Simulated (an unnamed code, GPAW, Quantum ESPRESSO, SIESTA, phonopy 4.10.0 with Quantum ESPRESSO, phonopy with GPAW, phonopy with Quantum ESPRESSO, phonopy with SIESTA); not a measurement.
**Rb3SI (Pm-3m): modes at Γ in several programs**

Wanted: relaxed cell and Γ modes of Rb3SI (Pm-3m), from more than one program.

Program: Quantum ESPRESSO 7.5. Level of theory: DFT PBE, plane waves, GBRV ultrasoft pseudopotentials (first level). Results are calculated unless marked as measured.

The structure was built from a prototype and need not be the compound's stable phase.

**1. Set-up**

Symmetry: Pm-3m, No. 221, cubic system. The conventional cell has a = 6.384 Å, b = 6.384 Å, c = 6.384 Å, α = 90.00°, β = 90.00°, γ = 90.00°. Nearest to I lie 12 Rb at 4.51 Å. Nearest to S lie 6 Rb at 3.19 Å. Rb has 2 S at 3.19 Å and 8 Rb at 4.51 Å and 4 I at 4.51 Å nearest. Farther neighbours and most contacts between anions are not listed.

**2. A first look**

A cheap run with smearing and empty bands tells whether the crystal has a gap, which sets the smearing width and the k meshes later on.

This step: DFT PBE, scalar-relativistic, plane waves, PAW; PAW set soft_1 (unnamed code).

input.yaml reads:

```yaml
crystal:
  lattice:
    - [6.384, 0.0, 0.0]
    - [0.0, 6.384, 0.0]
    - [0.0, 0.0, 6.384]
  atoms:
    - { symbol: I, position: [0.0, 0.0, 0.0] }
    - { symbol: S, position: [0.5, 0.5, 0.5] }
    - { symbol: Rb, position: [0.5, 0.5, 0.0] }
    - { symbol: Rb, position: [0.5, 0.0, 0.5] }
    - { symbol: Rb, position: [0.0, 0.5, 0.5] }
kpoints:
  mp_grid: { grid: [4, 4, 4] }
hamiltonian:
  xc: pbe
  pseudopotentials: { kind: paw, paw: { folder: soft_1 } }
scf:
  occupations: { method: gaussian, width: 0.1 }
output:
  forces: true
  stress: true
  eigenvalues: true
```

Launch:

```console
dft run input.yaml --threads 2 --pin off --max-ram 5120MiB --backend cpu --events-out ev --progress --plain --runs-dir out
```

Numbers of over 12 decimals in the logs are rounded to 6 here.

The program printed:

```text
Engine: dft, aarch64-unknown-linux-gnu
Pseudopotentials: kind: paw
Pseudopotential: I, paw, valence charge 17, recommended cutoff 420 eV (normal), soft_1/I.paw
Pseudopotential: S, paw, valence charge 6, recommended cutoff 420 eV (normal), soft_1/S.paw
Pseudopotential: Rb, paw, valence charge 9, recommended cutoff 420 eV (normal), soft_1/Rb.paw
Functional definition: PBE
  parameter kappa = 0.804
  parameter beta = 0.066725
  exchange = pbe_x(kappa = kappa, mu = beta*pi^2/3)
  correlation = pbe_c(beta = beta)
Crystal: 5 atoms, lattice volume = 260.183 Å³
Basis set: ecut = 420 eV, 5041 PW (Γ), exchange–correlation on 90×90×90 points (8 copies of the dense FFT grid, shifted against one another)
Bands: 30, of which v1, the nominal top of the filled ones, is band 25 counted from 1 (24 counted from 0)
Symmetry: 48 space group operations
Space group: Pm-3m (ITA 221), of the structure as read, at distance tolerance 6.4e-5 Å
[...]
Σ components = -18222.889360   (vs F -18222.889360, Δ=0.00e0)
--- Forces (eV/Å), atoms counted from 1 ---
  atom   1  I     -0.00000000    -0.00000000    -0.00000000
  atom   2  S      0.00000000    -0.00000000     0.00000000
  atom   3  Rb    -0.00000000     0.00000000    -0.00000000
  atom   4  Rb    -0.00000000     0.00000000     0.00000000
  atom   5  Rb     0.00000000     0.00000000     0.00000000
  max |Σ_I F_I| component: 5.59e-30 eV/Å
--- Stress (GPa, compression-positive) ---
       -0.181705      -0.000000      -0.000000
        0.000000      -0.181705       0.000000
        0.000000       0.000000      -0.181705
  P = ⅓ Tr σ = -0.1817 GPa (-1.817 kbar)
--- Band table (eV; the first three rows and the last of 10) ---
  k-point 0: bands = [... 21 lower, 0.6106, 2.5977, 2.5977, 2.5977, 3.9140, 5.6033, 5.6033, 6.5612]
  k-point 1: bands = [... 21 lower, 0.6012, 2.1827, 2.5539, 2.5539, 4.4261, 5.8445, 5.8971, 6.7347]
  k-point 2: bands = [... 21 lower, 0.5918, 1.8428, 2.5126, 2.5126, 5.1850, 5.7234, 6.3621, 7.0454]
  k-point 9: bands = [... 21 lower, 0.5189, 1.7217, 1.7217, 1.7217, 6.2648, 6.2648, 6.2648, 6.4633]
[key lines of the parts left out:]
SCF converged after 10 iterations
Free energy (F): -18222.889360 eV
Fermi energy:    3.260006 eV
```

Wall time 2.9 s (2 threads of Arm Neoverse V1, shared host); peak memory 0.47 GiB; 5.6 s of CPU time.

Numbers from this step:

```yaml
pressure: -0.1817 GPa
gap_on_the_k_mesh: 1.316 eV
volume_per_atom: 52.04 Å³
```

A gap of 1.3 eV opens on this mesh, so the crystal is taken as an insulator; the start stands at -0.18 GPa.

**3. Relaxing the cell, Quantum ESPRESSO PBE**

A level has its own equilibrium cell, which is sought here; levels that aren't relaxed below take the first one's cell. Plane waves with GBRV ultrasoft potentials: the basis doesn't move with the atoms and converges with the cutoff.

This step: DFT PBE, plane waves, GBRV ultrasoft pseudopotentials (Quantum ESPRESSO 7.5).

relax.py reads:

```python
import os
import numpy as np
from ase.io import read, write
from ase.calculators.espresso import Espresso, EspressoProfile
from ase.constraints import FixSymmetry
from ase.optimize import BFGS
from ase.filters import FrechetCellFilter

def calculator(label):
    return Espresso(profile=EspressoProfile(command='mpirun -n 2 pw.x -nk 2', pseudo_dir=os.path.abspath('pseudo')), directory=label,
                    pseudopotentials={'I': 'I.upf', 'S': 'S.upf', 'Rb': 'Rb.upf'}, kpts=(4, 4, 4),
                    input_data=dict(ecutwfc=54.0, ecutrho=324.0, occupations='smearing', smearing='gaussian', degauss=0.002, conv_thr=1e-10,
                                    mixing_beta=0.7, electron_maxstep=200, tprnfor=True, tstress=True))

atoms = read('POSCAR')
atoms.set_constraint(FixSymmetry(atoms, symprec=1e-3))
atoms.calc = calculator('relax')
opt = BFGS(FrechetCellFilter(atoms), trajectory='relax.traj')
if not opt.run(fmax=0.002, steps=80):
    raise RuntimeError('relaxation not converged')
print('cell', atoms.cell.cellpar().round(4), 'volume per atom', round(atoms.get_volume() / len(atoms), 4))
```

POSCAR reads:

```
I  S  Rb
 1.0000000000000000
     6.3840000000000003    0.0000000000000000    0.0000000000000000
     0.0000000000000000    6.3840000000000003    0.0000000000000000
     0.0000000000000000    0.0000000000000000    6.3840000000000003
 I   S   Rb 
   1   1   3
Direct
  0.0000000000000000  0.0000000000000000  0.0000000000000000
  0.5000000000000000  0.5000000000000000  0.5000000000000000
  0.5000000000000000  0.5000000000000000  0.0000000000000000
  0.5000000000000000  0.0000000000000000  0.5000000000000000
  0.0000000000000000  0.5000000000000000  0.5000000000000000
```

Launch:

```console
python relax.py
```

The program printed:

```text
[clock times left out]
Step          Energy          fmax
BFGS:    0    -3396.505679        0.062732
BFGS:    1    -3396.505844        0.060979
BFGS:    2    -3396.508578        0.000797
cell [ 6.3432  6.3432  6.3432 90.     90.     90.    ] volume per atom 51.0447
```

The steps of the relaxation:

```
step  energy less that of the first step (eV)  volume (Å³)
   1                                   0.0000       260.18
   2                                  -0.0002       260.04
   3                                  -0.0029       255.22
```

```
conventional cell, symmetrised  before  after  change
                         a (Å)   6.384  6.343  -0.6 %
                         b (Å)   6.384  6.343  -0.6 %
                         c (Å)   6.384  6.343  -0.6 %
              volume (Å³/atom)   52.04  51.04  -1.9 %
```

The relaxed structure:

```
CELL_PARAMETERS angstrom
6.34318 0.00000 0.00000
0.00000 6.34318 0.00000
0.00000 0.00000 6.34318
ATOMIC_POSITIONS crystal
I 0.00000 0.00000 0.00000
S 0.50000 0.50000 0.50000
Rb 0.50000 0.50000 0.00000
Rb 0.50000 0.00000 0.50000
Rb 0.00000 0.50000 0.50000
```

Numbers from this step:

```yaml
volume_per_atom: 51.04 Å³
```

The cutoff is raised for this step, since the stress converges more slowly than the forces and a low one would shrink the cell.

**4. Displaced cells, Quantum ESPRESSO PBE (own cell)**

At the zone centre all cells move alike, so single atoms of the unit cell are moved, by 0.02 Å along the few directions that symmetry leaves unlike.

forces.py reads:

```python
import os
import numpy as np
from ase.io import read, write
from ase.calculators.espresso import Espresso, EspressoProfile
from glob import glob

def calculator(label):
    return Espresso(profile=EspressoProfile(command='mpirun -n 2 pw.x -nk 2', pseudo_dir=os.path.abspath('pseudo')), directory=label,
                    pseudopotentials={'I': 'I.upf', 'S': 'S.upf', 'Rb': 'Rb.upf'}, kpts=(4, 4, 4),
                    input_data=dict(ecutwfc=40.0, ecutrho=240.0, occupations='smearing', smearing='gaussian', degauss=0.002, conv_thr=1e-10,
                                    mixing_beta=0.7, electron_maxstep=200, tprnfor=True, tstress=False))

forces = []
for name in sorted(glob('POSCAR-*')):
    atoms = read(name, format='vasp')
    atoms.calc = calculator(name.replace('POSCAR', 'disp'))
    forces.append(atoms.get_forces())
    print(name, 'energy', round(atoms.get_potential_energy(), 6), 'eV  largest force', round(float(abs(forces[-1]).max()), 5), 'eV/A', flush=True)
np.save('forces.npy', np.array(forces))
```

POSCAR reads:

```
I  S  Rb
 1.0000000000000000
     6.3431790999999977    0.0000000000000000    0.0000000000000000
     0.0000000000000000    6.3431790999999977    0.0000000000000000
     0.0000000000000000    0.0000000000000000    6.3431790999999977
 I   S   Rb 
   1   1   3
Direct
  0.0000000000000000  0.0000000000000000  0.0000000000000000
  0.5000000000000000  0.5000000000000000  0.5000000000000000
  0.5000000000000000  0.5000000000000000  0.0000000000000000
  0.5000000000000000  0.0000000000000000  0.5000000000000000
  0.0000000000000000  0.5000000000000000  0.5000000000000000
```

displace.py reads:

```python
import phonopy
from phonopy.interface.calculator import read_crystal_structure, write_supercells_with_displacements

cell, info = read_crystal_structure('POSCAR', interface_mode='vasp')
ph = phonopy.Phonopy(cell, supercell_matrix=[1, 1, 1], primitive_matrix='P')
ph.generate_displacements(distance=0.02)
write_supercells_with_displacements('vasp', ph.supercell, ph.supercells_with_displacements)
ph.save('phonopy_disp.yaml')
print(len(ph.supercells_with_displacements), 'displaced supercells of', len(ph.supercell), 'atoms')
```

Launch:

```console
python displace.py
python forces.py
```

The program printed:

```text
POSCAR-001 energy -3396.508278 eV  largest force 0.00489 eV/A
POSCAR-002 energy -3396.50773 eV  largest force 0.05358 eV/A
POSCAR-003 energy -3396.50794 eV  largest force 0.04615 eV/A
```

The largest force components lie between 0.0049 and 0.054 eV/Å; forces this small want a tight SCF. The forces are taken at 40 Ry, well under the cutoff of the relaxation, so they carry a larger basis error.

**5. Force constants by phonopy, Quantum ESPRESSO PBE (own cell)**

Forces over shifts give the constants, symmetry fills in the rest, and the drift of the forces is removed so that the acoustic modes vanish at Γ.

phonons.py reads:

```python
import numpy as np
import phonopy

ph = phonopy.load('phonopy_disp.yaml', produce_fc=False, is_nac=False)
f = np.load('forces.npy')
ph.forces = f - f.mean(axis=1, keepdims=True)
ph.produce_force_constants()
ph.symmetrize_force_constants()
ph.run_qpoints([[0, 0, 0]])
print('THz', np.round(ph.qpoints.frequencies[0], 3))
ph.set_irreps([0, 0, 0], degeneracy_tolerance=0.05)
ph.show_irreps()
```

Launch:

```console
python phonons.py
```

The program printed:

```text
THz [-0.764 -0.764 -0.764 -0.354 -0.354 -0.354 -0.     0.     0.     1.847
  1.847  1.847  5.217  5.217  5.217]

-------------------------------
  Irreducible representations
-------------------------------
q-point: [0. 0. 0.]
Point group: m-3m
Point group at q-point: m-3m

Original rotation matrices:

     1         2         3         4         5         6
 --------  --------  --------  --------  --------  --------
  1  0  0  -1  0  0   0 -1  0   0  1  0  -1  0  0   1  0  0
  0  1  0   0 -1  0   1  0  0  -1  0  0   0 -1  0   0  1  0
  0  0  1   0  0 -1   0  0  1   0  0 -1   0  0  1   0  0 -1

     7         8         9        10        11        12
 --------  --------  --------  --------  --------  --------
  0  1  0   0 -1  0   1  0  0  -1  0  0   0 -1  0   0  1  0
 -1  0  0   1  0  0   0 -1  0   0  1  0  -1  0  0   1  0  0
  0  0  1   0  0 -1   0  0 -1   0  0  1   0  0 -1   0  0  1

    13        14        15        16        17        18
 --------  --------  --------  --------  --------  --------
 -1  0  0   1  0  0   0  1  0   0 -1  0   0  0  1   0  0 -1
  0  1  0   0 -1  0   1  0  0  -1  0  0   1  0  0  -1  0  0
  0  0 -1   0  0  1   0  0 -1   0  0  1   0  1  0   0 -1  0

    19        20        21        22        23        24
 --------  --------  --------  --------  --------  --------
  0  0  1   0  0 -1   0  0  1   0  0 -1   0  0  1   0  0 -1
  0 -1  0   0  1  0  -1  0  0   1  0  0   0  1  0   0 -1  0
  1  0  0  -1  0  0   0 -1  0   0  1  0  -1  0  0   1  0  0

    25        26        27        28        29        30
 --------  --------  --------  --------  --------  --------
  0  0 -1   0  0  1   0  0 -1   0  0  1   0  0 -1   0  0  1
  1  0  0  -1  0  0   0 -1  0   0  1  0  -1  0  0   1  0  0
  0 -1  0   0  1  0  -1  0  0   1  0  0   0  1  0   0 -1  0

    31        32        33        34        35        36
 --------  --------  --------  --------  --------  --------
  0  0 -1   0  0  1   0  1  0   0 -1  0   1  0  0  -1  0  0
[...]
37        38        39        40        41        42
 --------  --------  --------  --------  --------  --------
[...]
43        44        45        46        47        48
 --------  --------  --------  --------  --------  --------
[...]
Transformation matrix:

 1.000  0.000  0.000
 0.000  1.000  0.000
 0.000  0.000  1.000

Rotation matrices after transformation matrix:

     E         i        C4        S4       C4^2       sgh
 --------  --------  --------  --------  --------  --------
[...]
C4        S4       C4^2       sgh       C2        sgd
 --------  --------  --------  --------  --------  --------
[...]
C4^2       sgh       C2        sgd       C3        S6
 --------  --------  --------  --------  --------  --------
[...]
C2        sgd       C3        S6        C4        S4
 --------  --------  --------  --------  --------  --------
[...]
C3        S6        C2        sgd       C3        S6
 --------  --------  --------  --------  --------  --------
[...]
C4        S4        C3        S6        C4        S4
 --------  --------  --------  --------  --------  --------
[...]
0  1  0   0 -1  0   0  0  1   0  0 -1   0  0  1   0  0 -1
  1  0  0  -1  0  0   1  0  0  -1  0  0   0 -1  0   0  1  0

    C3        S6        C2        sgd       C3        S6
 --------  --------  --------  --------  --------  --------
  0 -1  0   0  1  0  -1  0  0   1  0  0   0 -1  0   0  1  0
  0  0  1   0  0 -1   0  0  1   0  0 -1   0  0 -1   0  0  1
 -1  0  0   1  0  0   0  1  0   0 -1  0   1  0  0  -1  0  0

    C2        sgd       C3        S6        C4        S4
 --------  --------  --------  --------  --------  --------
 -1  0  0   1  0  0   0  1  0   0 -1  0   1  0  0  -1  0  0
  0  0 -1   0  0  1   0  0 -1   0  0  1   0  0 -1   0  0  1
  0 -1  0   0  1  0  -1  0  0   1  0  0   0  1  0   0 -1  0

Character table:

  1 (  -0.764): T1u
    ( 3,   0.0) ( 3, 180.0) ( 1,   0.0) ( 1, 180.0) ( 1, 180.0) ( 1,   0.0)
    ( 1,   0.0) ( 1, 180.0) ( 1, 180.0) ( 1,   0.0) ( 1, 180.0) ( 1,   0.0)
    ( 1, 180.0) ( 1,   0.0) ( 1, 180.0) ( 1,   0.0) ( 0,   0.0) ( 0,   0.0)
    ( 1, 180.0) ( 1,   0.0) ( 0,   0.0) ( 0,   0.0) ( 1,   0.0) ( 1, 180.0)
    ( 0,   0.0) ( 0,   0.0) ( 1, 180.0) ( 1,   0.0) ( 0,   0.0) ( 0,   0.0)
    ( 1,   0.0) ( 1, 180.0) ( 0,   0.0) ( 0,   0.0) ( 1,   0.0) ( 1, 180.0)
    ( 0,   0.0) ( 0,   0.0) ( 1, 180.0) ( 1,   0.0) ( 0,   0.0) ( 0,   0.0)
    ( 1, 180.0) ( 1,   0.0) ( 0,   0.0) ( 0,   0.0) ( 1,   0.0) ( 1, 180.0)

  4 (  -0.354): T2u
    ( 3,   0.0) ( 3, 180.0) ( 1, 180.0) ( 1,   0.0) ( 1, 180.0) ( 1,   0.0)
    ( 1, 180.0) ( 1,   0.0) ( 1, 180.0) ( 1,   0.0) ( 1,   0.0) ( 1, 180.0)
    ( 1, 180.0) ( 1,   0.0) ( 1,   0.0) ( 1, 180.0) ( 0,   0.0) ( 0,   0.0)
    ( 1,   0.0) ( 1, 180.0) ( 0,   0.0) ( 0,   0.0) ( 1, 180.0) ( 1,   0.0)
    ( 0,   0.0) ( 0,   0.0) ( 1,   0.0) ( 1, 180.0) ( 0,   0.0) ( 0,   0.0)
    ( 1, 180.0) ( 1,   0.0) ( 0,   0.0) ( 0,   0.0) ( 1, 180.0) ( 1,   0.0)
    ( 0,   0.0) ( 0,   0.0) ( 1,   0.0) ( 1, 180.0) ( 0,   0.0) ( 0,   0.0)
    ( 1,   0.0) ( 1, 180.0) ( 0,   0.0) ( 0,   0.0) ( 1, 180.0) ( 1,   0.0)

  7 (  -0.000): T1u
[...]
10 (   1.847): T1u
[...]
13 (   5.217): T1u
    ( 3,   0.0) ( 3, 180.0) ( 1,   0.0) ( 1, 180.0) ( 1, 180.0) ( 1,   0.0)
    ( 1,   0.0) ( 1, 180.0) ( 1, 180.0) ( 1,   0.0) ( 1, 180.0) ( 1,   0.0)
    ( 1, 180.0) ( 1,   0.0) ( 1, 180.0) ( 1,   0.0) ( 0,   0.0) ( 0,   0.0)
    ( 1, 180.0) ( 1,   0.0) ( 0,   0.0) ( 0,   0.0) ( 1,   0.0) ( 1, 180.0)
    ( 0,   0.0) ( 0,   0.0) ( 1, 180.0) ( 1,   0.0) ( 0,   0.0) ( 0,   0.0)
    ( 1,   0.0) ( 1, 180.0) ( 0,   0.0) ( 0,   0.0) ( 1,   0.0) ( 1, 180.0)
    ( 0,   0.0) ( 0,   0.0) ( 1, 180.0) ( 1,   0.0) ( 0,   0.0) ( 0,   0.0)
    ( 1, 180.0) ( 1,   0.0) ( 0,   0.0) ( 0,   0.0) ( 1,   0.0) ( 1, 180.0)
```

Worked out from the results:

```yaml
highest_optical_zone_centre_mode_no_lo_to_term: 174.0 cm⁻¹
lowest_optical_zone_centre_mode: -25.47 cm⁻¹
```

No LO-TO term; unit eigenvectors of the mass-weighted matrix. Modes at Γ, with each element's share of the kinetic energy (negative means imaginary):

```
mode  frequency (cm⁻¹)  symmetry  I %  S %  Rb %
   1             -25.5       T1u   60    0    40
   2             -25.5       T1u   60    0    40
   3             -25.5       T1u   60    0    40
   4             -11.8       T2u    0    0   100
   5             -11.8       T2u    0    0   100
   6             -11.8       T2u    0    0   100
   7               0.0       T1u   31    8    62
   8               0.0       T1u   31    8    62
   9               0.0       T1u   31    8    62
  10              61.6       T1u    9   20    70
  11              61.6       T1u    9   20    70
  12              61.6       T1u    9   20    70
  13             174.0       T1u    0   72    28
  14             174.0       T1u    0   72    28
  15             174.0       T1u    0   72    28
```

Displacements in mode 1 (-25.5 cm⁻¹), the largest set to 1:
```
I1   1.00  0.32 -0.16
S2   0.01  0.00  0.00
Rb3 -0.70 -0.23  0.02
Rb4 -0.70 -0.03  0.12
Rb5 -0.09 -0.23  0.12
```

Displacements in mode 15 (174.0 cm⁻¹), the largest set to 1:
```
I1   0.00  0.00 -0.01
S2   0.00 -0.27  1.00
Rb3  0.00  0.00 -0.38
Rb4  0.00  0.10  0.01
Rb5  0.00  0.00  0.01
```

The lowest optical mode at Γ is imaginary, 25i cm⁻¹.

**6. Relaxing the cell, GPAW PBE**

A level has its own equilibrium cell, which is sought here; levels that aren't relaxed below take the first one's cell. Plane waves don't move with the atoms and converge with the cutoff; the PAW setups add fixed atomic parts.

This step: DFT PBE, scalar-relativistic, plane waves, GPAW PAW setups (GPAW 26.7.0).

relax.py reads:

```python
import os
import numpy as np
from ase.io import read, write
from gpaw import GPAW, PW, FermiDirac
from ase.constraints import FixSymmetry
from ase.optimize import BFGS
from ase.filters import FrechetCellFilter

def calculator(label):
    return GPAW(mode=PW(650), xc='PBE', kpts={'size': (4, 4, 4), 'gamma': True}, occupations=FermiDirac(0.01),
                convergence={'forces': 1e-4, 'density': 1e-7}, maxiter=200, txt=label + '.txt')

atoms = read('POSCAR')
atoms.set_constraint(FixSymmetry(atoms, symprec=1e-3))
atoms.calc = calculator('relax')
opt = BFGS(FrechetCellFilter(atoms), trajectory='relax.traj')
if not opt.run(fmax=0.002, steps=80):
    raise RuntimeError('relaxation not converged')
print('cell', atoms.cell.cellpar().round(4), 'volume per atom', round(atoms.get_volume() / len(atoms), 4))
```

POSCAR is that of step 4.

Launch:

```console
mpirun -n 2 gpaw python relax.py
```

The program printed:

```text
[clock times left out]
Step          Energy          fmax
BFGS:    0      -14.030623        0.003086
BFGS:    1      -14.030623        0.002995
BFGS:    2      -14.030630        0.000029
cell [ 6.3451  6.3451  6.3451 90.     90.     90.    ] volume per atom 51.0906
cell [ 6.3451  6.3451  6.3451 90.     90.     90.    ] volume per atom 51.0906
```

Little changed from the start: no atom moved by 0.005 Å and no cell edge by 0.1 %.

Numbers from this step:

* volume per atom: 51.09 Å³

Its volume is 0.1 % above that of the first level. The cutoff is raised for this step, since the stress converges more slowly than the forces and a low one would shrink the cell.

(Part 1 of 3 ends here.)

[Host names and launcher messages were left out of these logs when they were recorded.]

[Logs are printed without paths, hosts, clocks, repeated set-up lines and the standing remarks that a program may print on its own settings, such as how far it seeks lower states.]

[Hosts, paths, dates, database ids (printed as entryN), source tags and the programs' standing remarks are cut or masked in the printed files.]
